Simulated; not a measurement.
**Elastic response of (10,10) carbon nanotube bundle (120 atoms)**

How stiff is (10,10) carbon nanotube bundle (120 atoms)?

Main program and level: unnamed code; Kohn-Sham DFT, revPBE+D3(BJ), PAW (set soft_2), plane waves.

**1. The starting structure**

The cell holds 120 atoms: 120 C. Its edges and angles: a = 16.863 Å, b = 16.863 Å, c = 7.380 Å, α = 90.0°, β = 90.0°, γ = 120.0°. It derives from C (graphene). Graphene sheet (a = 2.46 Å) rolled into a (10,10) tube of diameter 13.56 Å, 3 periods, hexagonal bundle with 3.3 Å between walls; not relaxed, displaced by a Gaussian of 0.02 Å.

**2. Single point at the start**

The forces at the start show how far the geometry lies from a minimum of this functional.

input.yaml

```yaml
crystal:
  lattice:
    - [16.86269, 0.0, 0.0]
    - [-8.43135, 14.60352, 0.0]
    - [0.0, 0.0, 7.38]
  atoms:
    - { symbol: C, position: [0.42334, 0.04691, 0.16889] }
    - { symbol: C, position: [0.44255, 0.09719, 0.99946] }
    - { symbol: C, position: [0.45992, 0.18807, 0.00272] }
    - { symbol: C, position: [0.46497, 0.23109, 0.16428] }
    - { symbol: C, position: [0.4549, 0.31125, 0.16892] }
    - { symbol: C, position: [0.44035, 0.34439, 0.3337] }
    - { symbol: C, position: [0.40023, 0.40078, 0.00089] }
    - { symbol: C, position: [0.37404, 0.42209, 0.1667] }
    - { symbol: C, position: [0.30945, 0.45308, 0.16788] }
    - { symbol: C, position: [0.27308, 0.46197, 0.33411] }
    - { symbol: C, position: [0.18837, 0.46201, 0.00052] }
    - { symbol: C, position: [0.14328, 0.45541, 0.17059] }
    - { symbol: C, position: [0.04943, 0.42522, 0.16734] }
    - { symbol: C, position: [0.99911, 0.40118, 0.33277] }
    - { symbol: C, position: [0.90358, 0.34518, 0.33494] }
    - { symbol: C, position: [0.85606, 0.31089, 0.17078] }
    - { symbol: C, position: [0.76945, 0.23447, 0.16556] }
    - { symbol: C, position: [0.72509, 0.18838, 0.33048] }
    - { symbol: C, position: [0.65464, 0.09624, 0.3316] }
    - { symbol: C, position: [0.6238, 0.0511, 0.16305] }
    - { symbol: C, position: [0.57638, 0.95365, 0.16201] }
    - { symbol: C, position: [0.55743, 0.90187, 0.99748] }
    - { symbol: C, position: [0.53858, 0.81174, 0.33788] }
    - { symbol: C, position: [0.53574, 0.76764, 0.16743] }
    - { symbol: C, position: [0.54729, 0.69006, 0.16804] }
    - { symbol: C, position: [0.55786, 0.65449, 0.33117] }
    - { symbol: C, position: [0.59624, 0.59724, 0.33088] }
    - { symbol: C, position: [0.62461, 0.57626, 0.17111] }
    - { symbol: C, position: [0.68762, 0.54316, 0.16635] }
    - { symbol: C, position: [0.72575, 0.53777, 0.33264] }
    - { symbol: C, position: [0.80983, 0.53934, 0.33342] }
    - { symbol: C, position: [0.85851, 0.54554, 0.16644] }
    - { symbol: C, position: [0.95163, 0.57639, 0.17052] }
    - { symbol: C, position: [0.99814, 0.59668, 0.3355] }
    - { symbol: C, position: [0.09807, 0.65662, 0.33216] }
    - { symbol: C, position: [0.14298, 0.68995, 0.16232] }
    - { symbol: C, position: [0.2311, 0.76756, 0.17088] }
    - { symbol: C, position: [0.27419, 0.81064, 0.33845] }
    - { symbol: C, position: [0.34428, 0.90244, 0.00296] }
    - { symbol: C, position: [0.37561, 0.94871, 0.16417] }
    - { symbol: C, position: [0.4235, 0.04807, 0.50364] }
    - { symbol: C, position: [0.44314, 0.09849, 0.33099] }
    - { symbol: C, position: [0.46162, 0.18773, 0.33127] }
    - { symbol: C, position: [0.46621, 0.23415, 0.49541] }
    - { symbol: C, position: [0.45244, 0.30869, 0.4988] }
    - { symbol: C, position: [0.44091, 0.34494, 0.66507] }
    - { symbol: C, position: [0.40333, 0.40331, 0.33334] }
    - { symbol: C, position: [0.37554, 0.42554, 0.49965] }
    - { symbol: C, position: [0.3074, 0.45309, 0.50558] }
    - { symbol: C, position: [0.27249, 0.46184, 0.66424] }
    - { symbol: C, position: [0.1893, 0.4616, 0.33074] }
    - { symbol: C, position: [0.14438, 0.45434, 0.4974] }
    - { symbol: C, position: [0.04987, 0.42486, 0.49799] }
    - { symbol: C, position: [0.00087, 0.40202, 0.6619] }
    - { symbol: C, position: [0.90245, 0.34427, 0.66528] }
    - { symbol: C, position: [0.85444, 0.31109, 0.50004] }
    - { symbol: C, position: [0.76808, 0.23136, 0.50214] }
    - { symbol: C, position: [0.72754, 0.18648, 0.6604] }
    - { symbol: C, position: [0.65352, 0.09531, 0.66867] }
    - { symbol: C, position: [0.62353, 0.04896, 0.49713] }
    - { symbol: C, position: [0.57662, 0.95172, 0.50592] }
    - { symbol: C, position: [0.55771, 0.90153, 0.33632] }
    - { symbol: C, position: [0.53783, 0.81293, 0.66504] }
    - { symbol: C, position: [0.53498, 0.76695, 0.49873] }
    - { symbol: C, position: [0.54486, 0.68924, 0.49659] }
    - { symbol: C, position: [0.55881, 0.65622, 0.66596] }
    - { symbol: C, position: [0.59821, 0.59824, 0.66912] }
    - { symbol: C, position: [0.62551, 0.57547, 0.49686] }
    - { symbol: C, position: [0.68796, 0.54368, 0.50125] }
    - { symbol: C, position: [0.72613, 0.53795, 0.66601] }
    - { symbol: C, position: [0.81241, 0.53964, 0.66469] }
    - { symbol: C, position: [0.85644, 0.54536, 0.50348] }
    - { symbol: C, position: [0.94948, 0.57546, 0.50483] }
    - { symbol: C, position: [7.0e-05, 0.5978, 0.66376] }
    - { symbol: C, position: [0.09604, 0.65353, 0.66933] }
    - { symbol: C, position: [0.14296, 0.68855, 0.50144] }
    - { symbol: C, position: [0.23118, 0.76805, 0.50162] }
    - { symbol: C, position: [0.27147, 0.81136, 0.66387] }
    [... 36 atom lines left out ...]
    - { symbol: C, position: [0.09758, 0.65402, 0.00505] }
    - { symbol: C, position: [0.14345, 0.68647, 0.82899] }
    - { symbol: C, position: [0.23267, 0.76729, 0.82807] }
    - { symbol: C, position: [0.27337, 0.81324, 0.00238] }
    - { symbol: C, position: [0.3445, 0.90391, 0.66594] }
    - { symbol: C, position: [0.3744, 0.95107, 0.83474] }
kpoints:
  mp_grid: { grid: [1, 1, 2] }
hamiltonian:
  xc: revpbe
  dispersion: d3bj
scf:
  occupations: { method: fermi_dirac, width: 0.025 }
output:
  forces: true
```

The run is started by

```console
> dft run input.yaml --threads 4 --pin off --max-ram 8192MiB --backend cpu --events-out ev --progress --plain --runs-dir out
```

Numbers of over 12 decimals in the logs are rounded to 6 here.

What it wrote:

```text
Engine: dft, aarch64-unknown-linux-gnu
Pseudopotentials: kind: paw
Pseudopotential: C, paw, valence charge 4, recommended cutoff 420 eV (normal), C.paw
[... 5 lines on functional and potentials left out ...]
Crystal: 120 atoms, lattice volume = 1817.359 Å³
Basis set: ecut = 420 eV, 35701 PW (Γ), exchange–correlation on 240×240×100 points (8 copies of the dense FFT grid, shifted against one another)
Bands: 360, of which v1, the nominal top of the filled ones, is band 240 counted from 1 (239 counted from 0)
Symmetry: 1 space group operations
Space group: P1 (ITA 1), of the structure as read, at distance tolerance 1.2e-4 Å
k-points: 2
[... 4 lines on functional and potentials left out ...]
Initial density: superposition of atomic densities (neutral atoms: chi_scale 0, normalization atom), corrected by the library's trained network
Initial wavefunctions: pseudopotential atomic-orbital guess
Functional: x = revpbe(κ = 1.245, μ = 0.219515), c = pbe(β = 0.066725)
SCF iter   1: F=—  HF=-30245.965627 eV  |F-HF|=—  |Δ(HF+E_count)|=         —  Δρ=4.07e-3  dr2=5.95e-1  ethr=1.77e-3  ⟨swp⟩=7.5  Hψ=3662  notcnv=0  defer=192
preconditioner: auto → Resta (q_TF=auto, 2.185 Å⁻¹)  ε∞=2.6  [insulator: Δε(μ)=0.249 eV  Ē_g=15.272 eV  σ=0.025 eV  W_gap=0.99  n_scr=334 (ndim 8)  ℏωp=19.1 eV  f_vac=0.404  D(μ)=0.62/eV (n_scr^D=0)  ε∞_Penn≈2.6  vacuum switching on, ρ_ref=1.7e-2 e/Å³]
SCF iter   2: F=—  HF=-30245.889362 eV  |F-HF|=—  |Δ(HF+E_count)|=   7.63e-2  Δρ=1.96e-3  dr2=1.01e-1  ethr=1.24e-4  ⟨swp⟩=2.5  Hψ=1092  notcnv=0  defer=225
SCF iter   3: F=—  HF=-30245.898119 eV  |F-HF|=—  |Δ(HF+E_count)|=   8.76e-3  Δρ=1.10e-3  dr2=9.81e-2  ethr=2.10e-5  ⟨swp⟩=3.5  Hψ=829  notcnv=0  defer=61
automatic band count: iteration 3 solves 278 bands in place of 360: the levels show a gap, and the empty bands left out lie too high to hold charge; the band table lists the bands solved (type scf.n_extra_bands for more)
SCF iter   4: F=—  HF=-30245.892347 eV  |F-HF|=—  |Δ(HF+E_count)|=   5.77e-3  Δρ=5.76e-4  dr2=1.72e-2  ethr=2.04e-5  ⟨swp⟩=2.5  Hψ=719  notcnv=0  defer=59
SCF iter   5: F=—  HF=-30245.894350 eV  |F-HF|=—  |Δ(HF+E_count)|=   2.00e-3  Δρ=2.30e-4  dr2=1.18e-3  ethr=3.59e-6  ⟨swp⟩=2.0  Hψ=762  notcnv=0  defer=59
SCF iter   6: F=—  HF=-30245.895369 eV  |F-HF|=—  |Δ(HF+E_count)|=   1.02e-3  Δρ=7.48e-5  dr2=3.12e-4  ethr=2.45e-7  ⟨swp⟩=2.0  Hψ=923  notcnv=0  defer=59
SCF iter   7: F=—  HF=-30245.895366 eV  |F-HF|=—  |Δ(HF+E_count)|=   3.56e-6  Δρ=4.96e-5  dr2=8.82e-5  ethr=6.49e-8  ⟨swp⟩=2.0  Hψ=669  notcnv=0  defer=59
SCF iter   8: F=—  HF=-30245.892728 eV  |F-HF|=—  |Δ(HF+E_count)|=   2.64e-3  Δρ=2.45e-5  dr2=1.60e-5  ethr=1.84e-8  ⟨swp⟩=2.0  Hψ=756  notcnv=0  defer=59
SCF iter   9: F=—  HF=-30245.892742 eV  |F-HF|=—  |Δ(HF+E_count)|=   1.35e-5  Δρ=6.98e-6  dr2=1.06e-6  ethr=3.33e-9  ⟨swp⟩=2.0  Hψ=781  notcnv=0  defer=59
SCF iter  10: F=—  HF=-30245.892743 eV  |F-HF|=—  |Δ(HF+E_count)|=   1.27e-6  Δρ=2.98e-6  dr2=1.97e-7  ethr=2.20e-10  ⟨swp⟩=2.0  Hψ=977  notcnv=0  defer=59
SCF iter  11: F=-30245.892743 eV  HF=-30245.892743 eV  |F-HF|=3.80e-8  |Δ(HF+E_count)|=   1.17e-7  Δρ=1.61e-6  dr2=9.18e-8  ethr=2.08e-11  ⟨swp⟩=4.0  Hψ=1766  notcnv=0
SCF 1 converged in 11 iterations: F = -30245.892743 eV  dr2 = 9.18e-8
  greatest PAW one-centre occupation: 0.689 electrons in one spin orbital (limit 2), on the C atom at site 101 (counted from 0), in its partial waves of l = 0
SCF converged after 11 iterations
Free energy (F): -30245.892743 eV
Harris-Foulkes:  -30245.892743 eV  (|F-HF|=3.80e-8)
Internal energy: -30245.890183 eV  (E = F + TS)
E sigma→0 (E₀):  -30245.891463 eV
Entropy (-TS):   -0.002561 eV (-0.021 meV/atom)
Fermi energy:    2.454976 eV
--- Per-component energies (eV) ---
  E_band       = -3237.529395
  E_kinetic    = 10941.250104
  E_local      = -73014.595057  (includes V_loc(G=0)·N_el)
  E_nonlocal   = 3229.965137
  E_hartree    = 31768.207319
  E_xc         = -5783.373487
  E_vxc        = -7150.348027  (∫ρ·V_xc dr)
  E_paw        = -12021.042444  (= ΣΔE_a)
  E_vpaw       = -780.192930  (= ΣTr[D̂ρ^β])
  E_aug_tail   = 0.000939  (compensation charges beyond the density's cutoff)
  E_ewald      = 14663.636797
  E_disp       = -28.539391  (pairwise vdW)
  E_core_change = -1.400099  (= ΣΔE_core)
  E_smearing   = -0.002561  (= −TS)
  E_closure    = 0.000000  (closes the sum)
  Σ components = -30245.892743   (vs F -30245.892743, Δ=0.00e0)
--- Forces (eV/Å), atoms counted from 1 ---
  atom   1  C      0.29708290     0.34824078    -1.07224634
  atom   2  C     -0.16832087     0.07220820     2.53316405
  atom   3  C      0.66302694    -0.00581185    -1.97414141
  atom   4  C     -1.02832322     1.54470081     1.37460685
  atom   5  C      0.24634042    -0.42713431    -1.48407895
  atom   6  C      0.29077547     0.24763910    -0.09673297
  atom   7  C      1.21174342    -0.40950917     0.52161339
  atom   8  C     -0.37402386     0.55563981     0.49222408
  atom   9  C      1.10525524     0.13656508    -0.16220100
  atom  10  C     -0.49169596    -0.07566139     0.01826434
  atom  11  C      1.27666228     0.22351211     0.28124567
  atom  12  C      0.37033988     0.00739820    -2.37448277
  atom  13  C     -1.51013904    -0.80403412    -0.75589026
  atom  14  C      0.74505762     0.77991651    -0.12587417
[...]
atom 119  C      0.04437399     0.28359007     0.42491508
  atom 120  C      0.34546491     1.11496775    -0.10363396
  max |Σ_I F_I| component: 3.99e-5 eV/Å
```

Run time: 32 s. Hardware: 4 threads of Arm Neoverse V1, shared host; peak memory 6.2 GiB; 2.1 min of CPU time.

The column dr2 measures how far the density is from self-consistency, as an energy; F and HF (Harris–Foulkes) agree once it is small.

The r.m.s. force at the start is 1.3 eV/Å.

**3. Cell and atoms relaxed**

The cell is relaxed with the atoms, since the starting lattice needn't suit this functional.

input.yaml

```yaml
crystal:
  lattice:
    - [16.86269, 0.0, 0.0]
    - [-8.43135, 14.60352, 0.0]
    - [0.0, 0.0, 7.38]
  atoms:
    [... the 120 atom lines of step 2 ...]
kpoints:
  mp_grid: { grid: [1, 1, 2] }
hamiltonian:
  xc: revpbe
  dispersion: d3bj
scf:
  occupations: { method: fermi_dirac, width: 0.025 }
output:
  forces: true
relax:
  f_tol: 0.05
  max_steps: 150
  cell: {}
```

What it wrote:

```text
[...]
Crystal: 120 atoms, lattice volume = 1817.359 Å³
Basis set: ecut = 420 eV, 35701 PW (Γ), exchange–correlation on 240×240×100 points (8 copies of the dense FFT grid, shifted against one another)
Bands: 360, of which v1, the nominal top of the filled ones, is band 240 counted from 1 (239 counted from 0)
Symmetry: 1 space group operations
[...]
k-points: 2
[...]
SCF iter   1: F=—  HF=-30245.965620 eV  |F-HF|=—  |Δ(HF+E_count)|=         —  Δρ=4.07e-3  dr2=5.95e-1  ethr=1.77e-3  ⟨swp⟩=7.5  Hψ=3662  notcnv=0  defer=192
[...]
SCF iter  10: F=—  HF=-30245.892743 eV  |F-HF|=—  |Δ(HF+E_count)|=   1.51e-6  Δρ=2.89e-6  dr2=1.90e-7  ethr=2.20e-10  ⟨swp⟩=2.0  Hψ=977  notcnv=0  defer=223
SCF iter  11: F=-30245.892743 eV  HF=-30245.892743 eV  |F-HF|=2.53e-8  |Δ(HF+E_count)|=   9.44e-8  Δρ=1.55e-6  dr2=7.44e-8  ethr=2.08e-11  ⟨swp⟩=4.0  Hψ=1816  notcnv=0
SCF 1 converged in 11 iterations: F = -30245.892743 eV  dr2 = 7.44e-8
[...]
relax step   1: F+E_penalty+E_count = -30245.89274326 eV  Δ(F+E_penalty+E_count) = +0.000e0 eV  max|allowed force component| = 4.673e0 eV/Å  Δτ_max = 0.0000 Å  P = +3.614 GPa  Ω = 1817.359 Å³  (11 SCF iters, dr2 threshold 1.00e-7 eV, accepted)
[... from here on, the SCF cycles and remarks between the steps are left out ...]
relax step   2: F+E_penalty+E_count = -30249.25138298 eV  Δ(F+E_penalty+E_count) = -3.359e0 eV  max|allowed force component| = 2.051e0 eV/Å  Δτ_max = 0.1918 Å  P = +0.858 GPa  Ω = 1767.523 Å³  energy of the carried Pulay correction = +8.768e-2 eV  (10 SCF iters, dr2 threshold 1.20e-5 eV, accepted)
relax step   3: F+E_penalty+E_count = -30250.03731907 eV  Δ(F+E_penalty+E_count) = -7.859e-1 eV  max|allowed force component| = 8.789e-2 eV/Å  Δτ_max = 0.0812 Å  P = +0.021 GPa  Ω = 1781.967 Å³  energy of the carried Pulay correction = +6.202e-2 eV  (9 SCF iters, dr2 threshold 1.20e-5 eV, accepted)
relax step   4: F+E_penalty+E_count = -30250.04927711 eV  Δ(F+E_penalty+E_count) = -1.196e-2 eV  max|allowed force component| = 1.239e-2 eV/Å  Δτ_max = 0.0168 Å  P = -0.002 GPa  Ω = 1779.672 Å³  energy of the carried Pulay correction = +6.608e-2 eV  (8 SCF iters, dr2 threshold 4.83e-7 eV, accepted)
relax step   5: F+E_penalty+E_count = -30250.05184087 eV  Δ(F+E_penalty+E_count) = -2.564e-3 eV  max|allowed force component| = 5.578e-3 eV/Å  Δτ_max = 0.0077 Å  P = +0.002 GPa  Ω = 1778.590 Å³  energy of the carried Pulay correction = +6.800e-2 eV  (10 SCF iters, dr2 threshold 1.18e-8 eV, accepted)
relax step   6: F+E_penalty+E_count = -30249.99952803 eV  Δ(F+E_penalty+E_count) = +5.231e-2 eV  max|allowed force component| = 4.046e-3 eV/Å  Δτ_max = 0.0000 Å  P = -0.042 GPa  Ω = 1778.590 Å³  stress off target by 1.28e-1 GPa  SCF on the basis re-selected at this cell (its energy is not comparable with the rows above)  (7 SCF iters)
relax step   7: F+E_penalty+E_count = -30250.01128528 eV  Δ(F+E_penalty+E_count) = -1.176e-2 eV  max|allowed force component| = 2.344e-2 eV/Å  Δτ_max = 0.0303 Å  P = +0.007 GPa  Ω = 1775.150 Å³  energy of the carried Pulay correction = +6.712e-3 eV  (11 SCF iters, dr2 threshold 4.08e-8 eV, accepted)
relax step   8: F+E_penalty+E_count = -30250.01212613 eV  Δ(F+E_penalty+E_count) = -8.409e-4 eV  max|allowed force component| = 3.214e-3 eV/Å  Δτ_max = 0.0060 Å  P = +0.002 GPa  Ω = 1775.255 Å³  energy of the carried Pulay correction = +6.429e-3 eV  (9 SCF iters, dr2 threshold 1.72e-8 eV, accepted)
relax step   9: F+E_penalty+E_count = -30250.00695140 eV  Δ(F+E_penalty+E_count) = +5.175e-3 eV  max|allowed force component| = 3.272e-3 eV/Å  Δτ_max = 0.0000 Å  P = +0.000 GPa  Ω = 1775.255 Å³  stress off target by 3.18e-2 GPa  SCF on the basis re-selected at this cell (its energy is not comparable with the rows above)  (6 SCF iters)
[...]
SCF converged after 6 iterations
Free energy (F): -30250.006951 eV
[...]
Internal energy: -30250.006861 eV  (E = F + TS)
E sigma→0 (E₀):  -30250.006906 eV
Entropy (-TS):   -0.000090 eV (-0.001 meV/atom)
Fermi energy:    2.585825 eV
[...]
Σ components = -30250.006951   (vs F -30250.006951, Δ=0.00e0)
--- Forces (eV/Å), atoms counted from 1 ---
  atom   1  C      0.00018418    -0.00113001     0.00080779
  atom   2  C     -0.00033153    -0.00057674    -0.00023200
  atom   3  C      0.00195973    -0.00105007     0.00086970
  atom   4  C      0.00032996    -0.00207533    -0.00034045
[...]
atom 120  C      0.00038410     0.00076695     0.00012694
  max |Σ_I F_I| component: 2.80e-6 eV/Å
--- Stress (GPa, compression-positive) ---
        0.022938       0.001272      -0.001356
        0.001272      -0.031717       0.000620
       -0.001356       0.000620       0.009352
  P = ⅓ Tr σ = 0.0002 GPa (0.002 kbar)
--- Relaxed structure (7 steps of the walk, 7 accepted, 2 SCFs on fresh bases) ---
  F+E_penalty+E_count = -30250.00695140 eV   max|allowed force component| = 3.272e-3 eV/Å   (the final SCF, on the basis selected at the relaxed cell)
  cell:  # Å, volume = 1775.2547 Å³
    - [17.148597, 0.013328, -0.018908]
    - [-8.562761, 13.940086, 0.00915011]
    - [-0.0082753, -0.00015367, 7.422665]
  atoms:
    - { symbol: C, position: [0.432103, 0.050472, 0.168624] }
    - { symbol: C, position: [0.451060, 0.101309, 1.001923] }
    - { symbol: C, position: [0.472688, 0.198089, 0.0017837] }
    - { symbol: C, position: [0.474713, 0.243042, 0.168344] }
[...]
- { symbol: C, position: [0.380986, 0.948406, 0.835284] }
```

Elapsed: 6.1 min, on 4 threads; peak memory 6.2 GiB.

The relaxation converged after 7 steps, with a largest force component of 0.0033 eV/Å.

(Continued in part 2 of 2.)

[Logs are printed without paths, hosts, clocks, repeated set-up lines and the standing remarks that a program may print on its own settings, such as how far it seeks lower states.]

[Hosts, paths, dates, database ids (printed as entryN), source tags and the programs' standing remarks are cut or masked in the printed files.]
